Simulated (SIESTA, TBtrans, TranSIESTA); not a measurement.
# Green-function transport: Cu(111) with the stacking steps -, first of a series, part 4 of 5

How does the conductance change along a series of junctions, the first being Cu(111) with the stacking steps -? The current runs along the third cell vector; the first and last atoms are layers of the leads.

SIESTA 5.4.2, TranSIESTA 5.4.2 and TBtrans 5.4.2; PBE, numerical atomic orbitals (DZP), PseudoDojo norm-conserving files converted to PSML; Green functions with half-infinite leads (the session's first sound run).

So far, transmission at the Fermi level: step 4 (T(E) at 0 V, 14 atoms, case reversed stacking steps 1) 0.760; step 6 (16 atoms, case reversed stacking steps 2) 0.783; step 8 (15 atoms, case reversed stacking steps 3) 0.763; step 10 (17 atoms, case reversed stacking steps 4) 0.754.

In doubt: a PseudoDojo file used here is known to give poor structures and forces, which bears on pressures, cells, forces and phonons.

### Step 11. The junction at zero bias, 19 atoms, case reversed stacking steps 5

This step: PBE, numerical atomic orbitals (DZP), PseudoDojo norm-conserving files converted to PSML; open system by non-equilibrium Green functions (TranSIESTA 5.4.2).

System of this step: Cu(111) with the stacking steps - - - - -. The cell holds 19 atoms: 19 Cu. Its edges and angles: a = 2.574 Å, b = 2.574 Å, c = 39.930 Å, α = 90.0°, β = 90.0°, γ = 60.0°. Regions: left electrode layer, 3 atoms (3 Cu); scattering region, 13 atoms (13 Cu); right electrode layer, 3 atoms (3 Cu). The structure's axis is c.

Changed here: reversed stacking steps 5.

Contents of DEV.fdf:

```
SystemLabel DEV
NumberOfAtoms 19
NumberOfSpecies 1
%block ChemicalSpeciesLabel
  1 29 Cu
%endblock ChemicalSpeciesLabel
LatticeConstant 1.0 Ang
%block LatticeVectors
  2.573869 0.000000 0.000000
  1.286934 2.229036 0.000000
  0.000000 0.000000 39.929545
%endblock LatticeVectors
AtomicCoordinatesFormat Ang
%block AtomicCoordinatesAndAtomicSpecies
  0.000000 0.000000 1.050777 1
  1.286934 0.743012 3.152332 1
  2.573869 1.486024 5.253887 1
  0.000000 0.000000 7.355442 1
  1.286934 0.743012 9.456997 1
  2.573869 1.486024 11.558552 1
  1.286934 0.743012 13.660107 1
  0.000000 0.000000 15.761662 1
  2.573869 1.486024 17.863217 1
  1.286934 0.743012 19.964772 1
  0.000000 0.000000 22.066327 1
  1.286934 0.743012 24.167882 1
  2.573869 1.486024 26.269437 1
  0.000000 0.000000 28.370992 1
  1.286934 0.743012 30.472547 1
  2.573869 1.486024 32.574102 1
  0.000000 0.000000 34.675657 1
  1.286934 0.743012 36.777212 1
  2.573869 1.486024 38.878767 1
%endblock AtomicCoordinatesAndAtomicSpecies
XC.Functional GGA
XC.Authors PBE
PAO.BasisSize DZP
PAO.EnergyShift 0.01 Ry
PAO.SplitNorm 0.15
Mesh.Cutoff 300 Ry
ElectronicTemperature 300 K
Spin non-polarized
MaxSCFIterations 200
SCF.MustConverge true
SCF.DM.Tolerance 0.002
SCF.H.Tolerance 0.03 eV
TS.SCF.DM.Tolerance 0.0001
TS.SCF.H.Tolerance 2.205e-04 Ry
SCF.Mixer.Method Pulay
SCF.Mixer.Weight 0.05
SCF.Mixer.History 10
WriteMullikenPop 1
%block kgrid.MonkhorstPack
  10 0 0 0.0
  0 10 0 0.0
  0 0 2 0.0
%endblock kgrid.MonkhorstPack
%block TS.Elecs
  Left
  Right
%endblock TS.Elecs
%block TS.Elec.Left
  HS ELEC.TSHS
  DM-init bulk
  chemical-potential Left
  semi-inf-direction -A3
  electrode-position 1
  bulk true
  Eta 0.0001 eV
  Out-of-core true
  tbt.Out-of-core false
%endblock TS.Elec.Left
%block TS.Elec.Right
  HS ELEC.TSHS
  DM-init bulk
  chemical-potential Right
  semi-inf-direction +A3
  electrode-position end -1
  bulk true
  Eta 0.0001 eV
  Out-of-core true
  tbt.Out-of-core false
%endblock TS.Elec.Right
%block TS.ChemPots
  Left
  Right
%endblock TS.ChemPots
%block TS.ChemPot.Left
  mu V/2
  contour.eq
    begin
      C-Left
      T-Left
    end
%endblock TS.ChemPot.Left
%block TS.Contour.C-Left
  part circle
  from -130.0 eV + V/2 to -10 kT + V/2
  points 40
  method g-legendre
%endblock TS.Contour.C-Left
%block TS.Contour.T-Left
  part tail
  from prev to inf
  points 10
  method g-fermi
%endblock TS.Contour.T-Left
%block TS.ChemPot.Right
  mu -V/2
  contour.eq
    begin
      C-Right
      T-Right
    end
%endblock TS.ChemPot.Right
%block TS.Contour.C-Right
  part circle
  from -130.0 eV - V/2 to -10 kT - V/2
  points 40
  method g-legendre
%endblock TS.Contour.C-Right
%block TS.Contour.T-Right
  part tail
  from prev to inf
  points 10
  method g-fermi
%endblock TS.Contour.T-Right
TS.Elecs.Neglect.Principal true
TS.Contours.Eq.Pole 2.5 eV
%block TS.Contours.nEq
  neq
%endblock TS.Contours.nEq
%block TS.Contour.nEq.neq
  part line
  from -|V|/2 - 5 kT to |V|/2 + 5 kT
  delta 0.02 eV
  method mid-rule
%endblock TS.Contour.nEq.neq
Diag.ParallelOverK true
SaveElectrostaticPotential true
DM.UseSaveDM true
SolutionMethod transiesta
TS.Voltage 0 eV
TS.SCF.dQ.Converge false
TS.Contours.nEq.Eta 0.005 eV
```

On the command line:

```sh
> OMP_NUM_THREADS=1 mpirun -n 4 siesta DEV.fdf > s4.scf0.out
```

The program printed:

```text
[...]
initatomlists: Number of atoms, orbitals, and projectors:     19   361   342
siesta: k-grid: Number of k-points = 116
ts: Voltage                                         =    0.0000 Volts
Attempting to read DM, EDM from TSDE file... Failed...
Attempting to read DM from file... Failed...
InitMesh: MESH = 24 x 24 x 432 = 248832
[...]
iscf     Eharris(eV)        E_KS(eV)     FreeEng(eV)     dDmax    Ef(eV) dHmax(eV)
[...]
ts-scf:   14  -106747.788441  -106747.785647  -106747.785647  0.000055 -2.601474  0.004428
[...]
ts-scf:   16  -106747.783376  -106747.784401  -106747.784401  0.000019 -2.601474  0.004214
ts-q:   246.763    56.763     0.236    56.763     0.236 -0.721E-03
ts-scf:   17  -106747.782802  -106747.783638  -106747.783638  0.000024 -2.601474  0.000878
[...]
SCF Convergence by DM+H criterion
max |DM_out - DM_in|         :     0.0000235505
max |H_out - H_in|      (eV) :     0.0008784817
     Q(TS) - Q(dev)          :    -0.0007211397
SCF cycle converged after 17 iterations
Total charge                  [Q]  :    360.99928
Excess charge                [dQ]  : -7.21140E-04
siesta:         Total =  -98008.246999
siesta:         Fermi =      -2.601474
Job completed
```

The job ended after 4.3 min (4 MPI ranks of Arm Neoverse V1, shared host; peak memory 0.88 GiB).

The open region is not held to a fixed charge; it ends 7.2e-4 electron under neutrality, which is small.

### Step 12. T(E) at 0 V, 19 atoms, case reversed stacking steps 5

This step: PBE, numerical atomic orbitals (DZP), PseudoDojo norm-conserving files converted to PSML; open system by non-equilibrium Green functions (TBtrans 5.4.2).

Contents of TBT.fdf:

```
TS.Voltage 0 eV
%block TBT.k
  20 0 0 0.0
  0 20 0 0.0
  0 0 1 0.0
%endblock TBT.k
%block TBT.Contour.line
  from -1.02 eV to 1.02 eV
  delta 0.04 eV
  method mid-rule
%endblock TBT.Contour.line
TBT.T.Bulk true
TBT.DOS.Gf true
TBT.T.Eig 0
TBT.Elecs.Eta 0.0001 eV
%include DEV.fdf
```

On the command line:

```sh
> OMP_NUM_THREADS=1 mpirun -n 4 tbtrans TBT.fdf > s4.tbt0.out
```

The program printed:

```text
[set-up: chosen lines alone; mixer, timer, moment and ruler lines and repeats of a warning are left out throughout]
                           *  WELCOME TO TBtrans  *
reinit: Reading from file TBT.fdf
reinit: System Label: DEV
tbt: Number of transport k-points = 202
tbt: Electronic temperature (reference)             =  300.0000 K
tbt: No applied bias
tbt:           >> Electrodes <<
tbt: >> Left
tbt:   Chemical shift                               =    0.000000 eV
tbt:   Electronic temperature                       =  300.000000 K
[...]
tbt:   Electronic temperature                       =  300.000000 K
tbt:   Electrode self-energy imaginary Eta          =  0.1000E-03 eV
ts:              >> TBtrans contour <<
 Left principal cell is perfect!
 Right principal cell is perfect!
Region (13): [A]-device
  [ 4 -- 16 ]
  [ 1 -- 3 ]
  [ 4 -- 6 ]
  [ 17 -- 19 ]
  [ 14 -- 16 ]
Region (5): [TRI] device region
tbt: [memory] sum of electrode and sparse: 5.892 MB
tbt: Estimated file size of DEV.TBT.nc: 14.316 MB
[...]
Currents (ensure entire Fermi function window):
Left -> Right, V [V] / I [A]:  0.00000     V /  0.00000     A
Left -> Right, V [V] / P [W]:  0.00000     V /  0.00000     W
```

The job ended after 68 s (4 MPI ranks; peak memory 0.21 GiB).

One spin. Table of transmission by energy, zero at the Fermi level:

energy (eV), transmission and a bar from the least value:
```
   -1.000      0.585 
   -0.960      0.583 
   -0.880      0.597 ##
   -0.840      0.628 #####
   -0.800      0.639 ######
   -0.720      0.652 ########
   -0.680      0.659 ########
   -0.640      0.666 #########
   -0.560      0.671 ##########
   -0.520      0.664 #########
   -0.440      0.683 ###########
   -0.400      0.692 ############
   -0.360      0.705 #############
   -0.280      0.726 ################
   -0.240      0.755 ###################
   -0.200      0.751 ###################
   -0.120      0.757 ###################
   -0.080      0.762 ####################
   -0.040      0.754 ###################
    0.000      0.761 ####################
    0.040      0.770 #####################
    0.080      0.780 ######################
    0.120      0.791 #######################
    0.200      0.780 ######################
    0.240      0.777 #####################
    0.280      0.773 #####################
    0.360      0.766 ####################
    0.400      0.763 ####################
    0.440      0.766 ####################
    0.520      0.794 #######################
    0.560      0.794 #######################
    0.600      0.854 ##############################
    0.640      0.828 ###########################
    0.680      0.833 ############################
    0.720      0.837 ############################
    0.800      0.841 #############################
    0.840      0.841 #############################
    0.880      0.842 #############################
    0.960      0.825 ###########################
    1.000      0.823 ###########################
```

The conductance is 0.763 G0, within 0.5 % of that of the case reversed stacking steps 1. Per area that is a resistance of 9.7e-4 Ω µm², or 0.0469 fΩ m² once the contact resistance of the lead's 0.8022 channels (thermal mean) is taken off.

### Step 13. Self-consistent junction, 0 V, 20 atoms, case reversed stacking steps 7

This step: PBE, numerical atomic orbitals (DZP), PseudoDojo norm-conserving files converted to PSML; open system by non-equilibrium Green functions (TranSIESTA 5.4.2).

System of this step: Cu(111) with the stacking steps - - - - - - -. The cell holds 20 atoms: 20 Cu. Cell: a = 2.574 Å, b = 2.574 Å, c = 42.031 Å, α = 90.0°, β = 90.0°, γ = 60.0°. Regions: left electrode layer, 3 atoms (3 Cu); scattering region, 14 atoms (14 Cu); right electrode layer, 3 atoms (3 Cu). The structure's axis is c.

Changed here: reversed stacking steps 7.

Edit DEV.fdf of step 11 so:

```diff
@@ -1,3 +1,3 @@
 SystemLabel DEV
-NumberOfAtoms 19
+NumberOfAtoms 20
 NumberOfSpecies 1
@@ -10,3 +10,3 @@
   1.286934 2.229036 0.000000
-  0.000000 0.000000 39.929545
+  0.000000 0.000000 42.031100
 %endblock LatticeVectors
@@ -25,10 +25,11 @@
   0.000000 0.000000 22.066327 1
-  1.286934 0.743012 24.167882 1
-  2.573869 1.486024 26.269437 1
-  0.000000 0.000000 28.370992 1
-  1.286934 0.743012 30.472547 1
-  2.573869 1.486024 32.574102 1
-  0.000000 0.000000 34.675657 1
-  1.286934 0.743012 36.777212 1
-  2.573869 1.486024 38.878767 1
+  2.573869 1.486024 24.167882 1
+  1.286934 0.743012 26.269437 1
+  2.573869 1.486024 28.370992 1
+  0.000000 0.000000 30.472547 1
+  1.286934 0.743012 32.574102 1
+  2.573869 1.486024 34.675657 1
+  0.000000 0.000000 36.777212 1
+  1.286934 0.743012 38.878767 1
+  2.573869 1.486024 40.980322 1
 %endblock AtomicCoordinatesAndAtomicSpecies
```

On the command line:

```sh
> OMP_NUM_THREADS=1 mpirun -n 4 siesta DEV.fdf > s5.scf0.out
```

The program printed:

```text
[...]
initatomlists: Number of atoms, orbitals, and projectors:     20   380   360
siesta: k-grid: Number of k-points = 116
ts: Voltage                                         =    0.0000 Volts
Attempting to read DM, EDM from TSDE file... Failed...
Attempting to read DM from file... Failed...
InitMesh: MESH = 24 x 24 x 450 = 259200
[...]
iscf     Eharris(eV)        E_KS(eV)     FreeEng(eV)     dDmax    Ef(eV) dHmax(eV)
[...]
ts-scf:   14  -111906.136934  -111906.142393  -111906.142393  0.000113 -2.586708  0.006797
[...]
ts-scf:   16  -111906.143472  -111906.142240  -111906.142240  0.000023 -2.586708  0.005223
ts-q:   265.764    56.763     0.237    56.763     0.237  0.793E-03
ts-scf:   17  -111906.137574  -111906.139947  -111906.139947  0.000020 -2.586708  0.002025
[...]
SCF Convergence by DM+H criterion
max |DM_out - DM_in|         :     0.0000198155
max |H_out - H_in|      (eV) :     0.0020252239
     Q(TS) - Q(dev)          :     0.0007932603
SCF cycle converged after 17 iterations
Total charge                  [Q]  :    380.00079
Excess charge                [dQ]  :  7.93260E-04
siesta:         Total = -103166.603308
siesta:         Fermi =      -2.586708
Job completed
```

Wall time 4.7 min (4 MPI ranks); peak memory 0.9 GiB.

The open region is not held to a fixed charge; it ends 7.9e-4 electron over neutrality, which is small.

### Step 14. T(E) at 0 V, 20 atoms, case reversed stacking steps 7

This step: PBE, numerical atomic orbitals (DZP), PseudoDojo norm-conserving files converted to PSML; open system by non-equilibrium Green functions (TBtrans 5.4.2).

TBT.fdf is that of step 12.

On the command line:

```sh
> OMP_NUM_THREADS=1 mpirun -n 4 tbtrans TBT.fdf > s5.tbt0.out
```

The program printed:

```text
[set-up: chosen lines alone; mixer, timer, moment and ruler lines and repeats of a warning are left out throughout]
                           *  WELCOME TO TBtrans  *
reinit: Reading from file TBT.fdf
reinit: System Label: DEV
tbt: Number of transport k-points = 202
tbt: Electronic temperature (reference)             =  300.0000 K
tbt: No applied bias
tbt:           >> Electrodes <<
tbt: >> Left
tbt:   Chemical shift                               =    0.000000 eV
tbt:   Electronic temperature                       =  300.000000 K
[...]
tbt:   Electronic temperature                       =  300.000000 K
tbt:   Electrode self-energy imaginary Eta          =  0.1000E-03 eV
ts:              >> TBtrans contour <<
 Left principal cell is perfect!
 Right principal cell is perfect!
Region (14): [A]-device
  [ 4 -- 17 ]
  [ 1 -- 3 ]
  [ 4 -- 6 ]
  [ 18 -- 20 ]
  [ 15 -- 17 ]
Region (6): [TRI] device region
tbt: [memory] sum of electrode and sparse: 6.151 MB
tbt: Estimated file size of DEV.TBT.nc: 15.063 MB
[...]
Currents (ensure entire Fermi function window):
Left -> Right, V [V] / I [A]:  0.00000     V /  0.00000     A
Left -> Right, V [V] / P [W]:  0.00000     V /  0.00000     W
```

It took 69 s on 4 MPI ranks; peak memory 0.22 GiB.

One spin. Transmission against energy, zero at the Fermi level:

```csv
energy (eV),transmission
-1.000,0.569
-0.920,0.585
-0.800,0.654
-0.720,0.649
-0.600,0.672
-0.560,0.695
-0.520,0.683
-0.440,0.666
-0.320,0.685
-0.240,0.741
-0.160,0.783
-0.120,0.794
-0.040,0.774
0.000,0.768
0.040,0.768
0.160,0.755
0.240,0.758
0.320,0.768
0.440,0.784
0.520,0.794
0.600,0.846
0.720,0.835
0.800,0.838
0.920,0.841
1.000,0.823
```

The conductance is 0.772 G0, 1.4 % over that of the case reversed stacking steps 1. Per area that is a resistance of 9.6e-4 Ω µm², or 0.0360 fΩ m² once the contact resistance of the lead's 0.8022 channels (thermal mean) is taken off.

[end of part 4 of 5]

[Logs are printed without paths, hosts, clocks, repeated set-up lines and the standing remarks that a program may print on its own settings, such as how far it seeks lower states.]

[Hosts, paths, dates, database ids (printed as entryN), source tags and the programs' standing remarks are cut or masked in the printed files.]

[The hand estimate by Mott's formula is printed only where it lies within 25 % of the full integral.]
